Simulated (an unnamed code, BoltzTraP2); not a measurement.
# LiCuH2 (invented, CuAu-ordered zincblende type): band edges, effective masses and transport

How do electrons and holes move in LiCuH2 (invented, CuAu-ordered zincblende type)? Find the band edges, their curvature and the transport coefficients against doping.

Main program and level: unnamed code; DFT LDA, scalar-relativistic, plane waves, PAW.

Most raw output is cut from this account.

## (1) Set-up

The structure is tetragonal, space group P-4m2 (No. 115). The conventional cell has a = 3.013 Å, b = 3.013 Å, c = 4.261 Å, α = 90.00°, β = 90.00°, γ = 90.00°. Nearest to Li lie 4 H at 1.85 Å. Cu has 4 H at 1.85 Å nearest. Nearest to H lie 2 Li at 1.85 Å and 2 Cu at 1.85 Å. Farther neighbours are not listed.

## (2) A first look on a coarse mesh

A coarse mesh with broad smearing shows cheaply whether there is a gap and how far the cell is from rest. The later settings follow from it.

File input.yaml:

```yaml
crystal:
  lattice:
    - [3.0132, 0.0, 0.0]
    - [0.0, 3.0132, 0.0]
    - [0.0, 0.0, 4.26131]
  atoms:
    - { symbol: Li, position: [0.0, 0.0, 0.0] }
    - { symbol: Cu, position: [0.5, 0.5, 0.5] }
    - { symbol: H, position: [0.0, 0.5, 0.25] }
    - { symbol: H, position: [0.5, 0.0, 0.75] }
kpoints:
  mp_grid: { grid: [6, 6, 4] }
hamiltonian:
  xc: lda
scf:
  occupations: { method: gaussian, width: 0.1 }
output:
  forces: true
  stress: true
  eigenvalues: true
```

The run is started by

```
$ dft run input.yaml --threads 2 --pin off --max-ram 5120MiB --backend cpu --events-out ev --progress --plain --runs-dir out
```

Elapsed: 0.91 s, on 2 threads of Arm Neoverse V2, shared host; peak memory 0.28 GiB; 1.6 s of CPU time.

A gap read on the k-mesh alone can miss the band edges.

Numbers from this step:

```
free energy                         : -6788.9315 eV
pressure                            : -11.62 GPa
energy per atom                     : -1697.2329 eV
volume per atom                     : 9.673 Å³
VBM k                               : 0.3333, 0.3333, 0.25
CBM k                               : 0, -0.5, -0.5
gap on the ground-state mesh        : 0.5329 eV
direct gap on the ground-state mesh : 1.656 eV
```

Force by atom:

```
atom  x (eV/Å)  y (eV/Å)  z (eV/Å)   size
 Li1     0.000     0.000     0.000  0.000
 Cu2     0.000     0.000     0.000  0.000
  H3     0.000     0.000     0.862  0.862
  H4     0.000     0.000    -0.862  0.862
```

The cell starts stretched (-11.6 GPa), and the mesh shows a gap of 0.53 eV.

## (3) Rough relaxation

The start is far from rest, so a rough relaxation on the coarse mesh comes first.

input.yaml, as its differences from that of step 2:

```diff
@@ -11,3 +11,3 @@
 kpoints:
-  mp_grid: { grid: [6, 6, 4] }
+  mp_grid: { grid: [6, 6, 6] }
 hamiltonian:
@@ -20 +20,6 @@
   eigenvalues: true
+relax:
+  adjacent_minimum: "off"
+  f_tol: 0.05
+  max_steps: 80
+  cell: { stress_tol: 0.5 }
```

The job ended after 6.8 s (2 threads; peak memory 0.32 GiB; 13 s of CPU time).

Relaxation path:

```
step  energy less that of the first step (eV)  largest force component (eV/Å)  pressure (GPa)  volume (Å³)
   1                                   0.0000                          0.8624          -11.62        38.69
   2                                  -0.3962                          0.2461           -5.15        33.85
   3                                  -0.4344                          0.2426            2.89        30.62
   4                                  -0.4470                          0.0085           -0.15        31.49
  5*                                  -0.4431                          0.0080           -0.24        31.49
```

Relaxation steps marked * repeat the geometry before them on a plane-wave basis chosen anew for their cell, so energy and pressure can jump there.

The run keeps the 8 symmetry operations that it works with, so distortions that break them were not tested.

```
conventional cell, symmetrised  before  after   change
                         a (Å)   3.013  2.770   -8.1 %
                         b (Å)   3.013  2.770   -8.1 %
                         c (Å)   4.261  4.105   -3.7 %
              volume (Å³/atom)    9.67   7.87  -18.6 %
```

The atoms that moved most (Å, as changes of fractional coordinates times the final cell):

```
atom     dx     dy      dz  length
  H3  0.000  0.000   0.111   0.111
  H4  0.000  0.000  -0.111   0.111
```

This step gave:

| Property | Result |
| --- | --- |
| free energy | -6789.3752 eV |
| energy at zero smearing | -6789.3750 eV |
| pressure | -0.2433 GPa |
| energy per atom | -1697.3438 eV |
| volume per atom | 7.872 Å³ |
| VBM k | 0.3333, 0.3333, 0.1667 |
| gap on the ground-state mesh | 0.2907 eV |
| direct gap on the ground-state mesh | 1.740 eV |

The relaxation ends with a largest force component of 0.0080 eV/Å and a pressure of -0.24 GPa.

## (4) Relaxation

Band edges move by tens of meV for each per cent of volume, so cell and ions are relaxed before anything is read from the bands.

File input.yaml:

```yaml
crystal:
  lattice:
    - [2.7696178815, 0.0, 0.0]
    - [0.0, 2.7696178815, 0.0]
    - [0.0, 0.0, 4.1050070161]
  atoms:
    - { symbol: Li, position: [0.0, 0.0, 0.0] }
    - { symbol: Cu, position: [0.5, 0.5, 0.5] }
    - { symbol: H, position: [0.0, 0.5, 0.2770215606] }
    - { symbol: H, position: [0.5, 0.0, 0.7229784394] }
kpoints:
  mp_grid: { grid: [12, 12, 10] }
hamiltonian:
  xc: lda
scf:
  occupations: { method: gaussian, width: 0.01 }
output:
  forces: true
  stress: true
  eigenvalues: true
relax:
  adjacent_minimum: "off"
  f_tol: 0.005
  max_steps: 80
  cell: { stress_tol: 0.05 }
```

It took 16 s on 2 threads; peak memory 0.39 GiB.

Relaxation path:

```
step  energy less that of the first step (eV)  largest force component (eV/Å)  pressure (GPa)  volume (Å³)
   1                                   0.0000                          0.0133           -0.28        31.49
   2                                  -0.0003                          0.0083           -0.13        31.40
   3                                  -0.0004                          0.0014            0.02        31.31
  4*                                  -0.0003                          0.0014            0.02        31.31
```

Relaxation steps marked * repeat the geometry before them on a plane-wave basis chosen anew for their cell, so energy and pressure can jump there.

The run keeps the 8 symmetry operations that it works with, so distortions that break them were not tested.

```
conventional cell, symmetrised  before  after  change
                         a (Å)   2.770  2.761  -0.3 %
                         b (Å)   2.770  2.761  -0.3 %
                         c (Å)   4.105  4.107  +0.0 %
              volume (Å³/atom)    7.87   7.83  -0.6 %
```

Final coordinates:

```xyz
4
Lattice="2.7610 0.0000 0.0000 0.0000 2.7610 0.0000 0.0000 0.0000 4.1067" Properties=species:S:1:pos:R:3 pbc="T T T"
Li    0.0000    0.0000    0.0000
Cu    1.3805    1.3805    2.0533
H     0.0000    1.3805    1.1324
H     1.3805    0.0000    2.9743
```

Numbers from this step:

| Property | Result |
| --- | --- |
| free energy | -6789.3765 eV |
| pressure | 0.01975 GPa |
| energy per atom | -1697.3441 eV |
| volume per atom | 7.826 Å³ |
| VBM k | 0.25, 0.25, 0 |
| gap on the ground-state mesh | 0.1661 eV |
| direct gap on the ground-state mesh | 1.756 eV |

The cell shrank by 0.6 % in volume. First to last step the energy falls by 0.000 eV, across changes of basis; the largest move, 0.005 Å, is that of H3 and 1 other atom alike.

## (5) Tight relaxation

The runs that follow take small differences, which need a base closer to rest than an ordinary relaxation gives.

input.yaml, the sections that differ from step 4:

```yaml
crystal:
  lattice:
    - [2.7610139677, 0.0, 0.0]
    - [0.0, 2.7610139677, 0.0]
    - [0.0, 0.0, 4.1066581218]
  atoms:
    - { symbol: Li, position: [0.0, 0.0, 0.0] }
    - { symbol: Cu, position: [0.5, 0.5, 0.5] }
    - { symbol: H, position: [0.0, 0.5, 0.2757411599] }
    - { symbol: H, position: [0.5, 0.0, 0.7242588401] }
relax:
  adjacent_minimum: "off"
  f_tol: 0.001
  max_steps: 60
  cell: { stress_tol: 0.01 }
# kpoints, hamiltonian, scf, output: as in step 4
```

Run time: 16 s. Hardware: 2 threads; peak memory 0.39 GiB.

Little changed from the start: no atom moved by 0.005 Å and no cell edge by 0.1 %.

Numbers from this step:

```yaml
pressure: -5.95e-4 GPa
volume_per_atom: 7.828 Å³
gap_on_the_ground_state_mesh: 0.1690 eV
direct_gap_on_the_ground_state_mesh: 1.757 eV
```

Between step 4 and this run (other force threshold) the value for the gap on the ground-state mesh moves from 0.166 eV to 0.169 eV.

## (6) Band mesh and path

Transport needs the bands over the whole zone. They are solved at fixed density on 18×18×12 points, with empty bands.

File input.yaml:

```yaml
crystal:
  lattice:
    - [2.7604557131, 0.0, 0.0]
    - [0.0, 2.7604557131, 0.0]
    - [0.0, 0.0, 4.1091789633]
  atoms:
    - { symbol: Li, position: [0.0, 0.0, 0.0] }
    - { symbol: Cu, position: [0.5, 0.5, 0.5] }
    - { symbol: H, position: [0.0, 0.5, 0.2756865609] }
    - { symbol: H, position: [0.5, 0.0, 0.7243134391] }
kpoints:
  mp_grid: { grid: [12, 12, 10] }
  band_path:
    path:
      - [[0.0, 0.0, 0.0], [0.0, 0.5, 0.0], [0.5, 0.5, 0.0], [0.0, 0.0, 0.0], [0.0, 0.0, 0.5], [0.0, 0.5, 0.5], [0.5, 0.5, 0.5], [0.0, 0.0, 0.5]]
      - [[0.0, 0.5, 0.0], [0.0, 0.5, 0.5]]
      - [[0.5, 0.5, 0.0], [0.5, 0.5, 0.5]]
    npoints: 8
hamiltonian:
  xc: lda
scf:
  occupations: { method: gaussian, width: 0.01 }
  n_extra_bands: 10
output:
  eigenvalues: true
  boltztrap: { nscf_kmesh: [18, 18, 12] }
checkpoint:
  read: start.run
  write: ck
  compress: false
  write_wavefunctions: false
  write_every: 100000
```

The job ended after 13 s (2 threads; peak memory 0.39 GiB).

Electronic bands along the path, in eV, zero at the Fermi level of the run; v1 is the highest filled band, c1 the lowest empty one:

```
    point     v4     v3     v2     v1    c1     c2     c3
        Γ  -2.48  -2.48  -2.17  -2.08  4.80   9.94   9.95
  halfway  -2.97  -2.44  -2.30  -0.81  3.47   5.78   8.81
        X  -2.55  -2.51  -2.41  -1.34  2.91   4.89   7.06
  halfway  -2.85  -2.71  -1.82  -1.26  4.40   5.78   7.69
        M  -2.63  -1.86  -1.49  -1.49  3.42   6.99   8.72
  halfway  -2.89  -2.88  -2.51  -0.09  4.13   5.24   7.45
        Γ  -2.48  -2.48  -2.17  -2.08  4.80   9.94   9.95
  halfway  -2.60  -2.50  -2.50  -2.08  6.34  10.19  10.60
        Z  -2.88  -2.51  -2.51  -2.08  8.62   8.93  12.33
  halfway  -2.78  -2.47  -2.30  -2.24  4.31   5.49  11.32
        R  -2.50  -2.42  -2.39  -1.90  0.08   3.34  13.28
  halfway  -2.78  -2.47  -1.36  -1.00  1.00   3.58   9.02
        A  -2.38  -1.87  -0.60  -0.60  4.43   4.43   4.79
  halfway  -2.96  -2.59  -2.49  -1.33  4.17   4.80   7.59
        Z  -2.88  -2.51  -2.51  -2.08  8.62   8.93  12.33
jump to X  -2.55  -2.51  -2.41  -1.34  2.91   4.89   7.06
  halfway  -2.51  -2.47  -2.42  -1.49  1.14   3.97   9.97
        R  -2.50  -2.42  -2.39  -1.90  0.08   3.34  13.28
jump to M  -2.63  -1.86  -1.49  -1.49  3.42   6.99   8.72
  halfway  -2.51  -1.86  -1.09  -1.09  3.78   5.83   5.83
        A  -2.38  -1.87  -0.60  -0.60  4.43   4.43   4.79
```

On this path the gap is indirect, 0.17 eV, with the valence top between M and Γ and the conduction bottom at R. The least direct gap is 1.78 eV.

## (7) Search between mesh points

An extremum need not lie on a mesh point. Small steps around each candidate give slope and curvature, and a Newton step moves towards the true extremum.

input.yaml, the sections that differ from step 6:

```yaml
kpoints:
  mp_grid: { grid: [12, 12, 10] }
output:
  eigenvalues: true
  eigenstates:
    kpoints:
      - [0.277777778, 0.277777778, 0.0]
      - [0.305555556, 0.277777778, 0.0]
      - [0.277777778, 0.305555556, 0.0]
      - [0.277777778, 0.277777778, 0.041349644]
      - [0.297419633, 0.297419633, 0.0]
      - [0.297419633, 0.258135923, 0.0]
      - [0.297419633, 0.277777778, 0.029238613]
      - [0.297419633, 0.277777778, -0.029238613]
      [... 30 more points cut here ...]
# crystal, hamiltonian, scf, checkpoint: as in step 6
```

Elapsed: 5.5 s, on 2 threads; peak memory 0.39 GiB.

## (8) Locating the extrema

input.yaml, the sections that differ from step 7:

```yaml
output:
  eigenvalues: true
  eigenstates:
    kpoints:
      - [0.275437787, 0.275437787, 0.0]
      - [0.284697047, 0.275437787, 0.0]
      - [0.275437787, 0.284697047, 0.0]
      - [0.275437787, 0.275437787, 0.013783215]
      - [0.281985072, 0.281985072, 0.0]
      - [0.281985072, 0.268890502, 0.0]
      - [0.281985072, 0.275437787, 0.009746204]
      - [0.281985072, 0.275437787, -0.009746204]
      [... 30 more points cut here ...]
# crystal, kpoints, hamiltonian, scf, checkpoint: as in step 7
```

Run time: 5.6 s. Hardware: 2 threads; peak memory 0.39 GiB; 11 s of CPU time.

## (9) Effective masses

The curvature is taken from levels at small steps around each extremum, in 13 directions and at two step lengths.

input.yaml, the sections that differ from step 8:

```yaml
output:
  eigenvalues: true
  eigenstates:
    kpoints:
      - [0.0, -0.5, -0.5]
      - [0.003514721, -0.5, -0.5]
      - [0.0, -0.496485279, -0.5]
      - [0.0, -0.5, -0.494768031]
      - [0.002485283, -0.497514717, -0.5]
      - [0.002485283, -0.502485283, -0.5]
      - [0.002485283, -0.5, -0.496300439]
      - [0.002485283, -0.5, -0.503699561]
      [... 151 more points cut here ...]
# crystal, kpoints, hamiltonian, scf, checkpoint: as in step 8
```

Run time: 8.1 s. Hardware: 2 threads; peak memory 0.39 GiB; 16 s of CPU time.

This step gave:

| Item | Value |
| --- | --- |
| gap | 0.1184 eV |
| least direct gap at the extrema | 1.986 eV |

Principal masses from central differences at 0.008 and 0.03 1/Å; none where several bands meet, where no mass tensor could be fitted or where the gap at the point is too small for a parabola. Band extrema:

```
      band             point      k1      k2    k3  valleys in the zone  degeneracy  E - E_VBM (eV)  direct gap there (eV)  m1 (m_e)  m2 (m_e)  m3 (m_e)  DOS mass of one valley (m_e)  conductivity mass (m_e)  non-parabolicity (1/eV)
conduction                 R       0    -0.5  -0.5                    2           1          0.1184                  1.986     0.171     0.541      1.78                         0.549                    0.364                        -
   valence          Γ-M 0.55  0.2755  0.2755     0                    4           1               0                  4.165     0.502     0.849      1.67                         0.892                    0.796                        -
   valence  (0.39,0.39,-0.5)   0.392   0.392  -0.5                    4           1         -0.2623                  3.072     0.529     0.584      27.9                          2.05                    0.825                        -
```

Cartesian directions of the cell. Directional masses, by row:

```
      band             point  branch from the edge  offset from the edge (eV)  m along 100 (m_e)  m along 010 (m_e)  m along 001 (m_e)  m along 110 (m_e)  m along 101 (m_e)  m along 011 (m_e)  m along 111 (m_e)
conduction                 R                     1                          0               1.85              0.173              0.547              0.312              0.841               0.26              0.361
   valence          Γ-M 0.55                     1                          0              0.635              0.635               1.65              0.494              0.915              0.915              0.661
   valence  (0.39,0.39,-0.5)                     1                          0              0.555              0.555               29.4              0.529               1.09               1.09              0.787
```

The refined gap is 0.118 eV, 51 meV under the value on the ground-state mesh, which misses an extremum.

(Part 1 of 3 ends here.)

[Launcher and loader lines and one remark on files are left out of these logs.]

[Logs are printed without paths, hosts, clocks, repeated set-up lines and the standing remarks that a program may print on its own settings, such as how far it seeks lower states.]

[Hosts, paths, dates, database ids (printed as entryN), source tags and the programs' standing remarks are cut or masked in the printed files.]
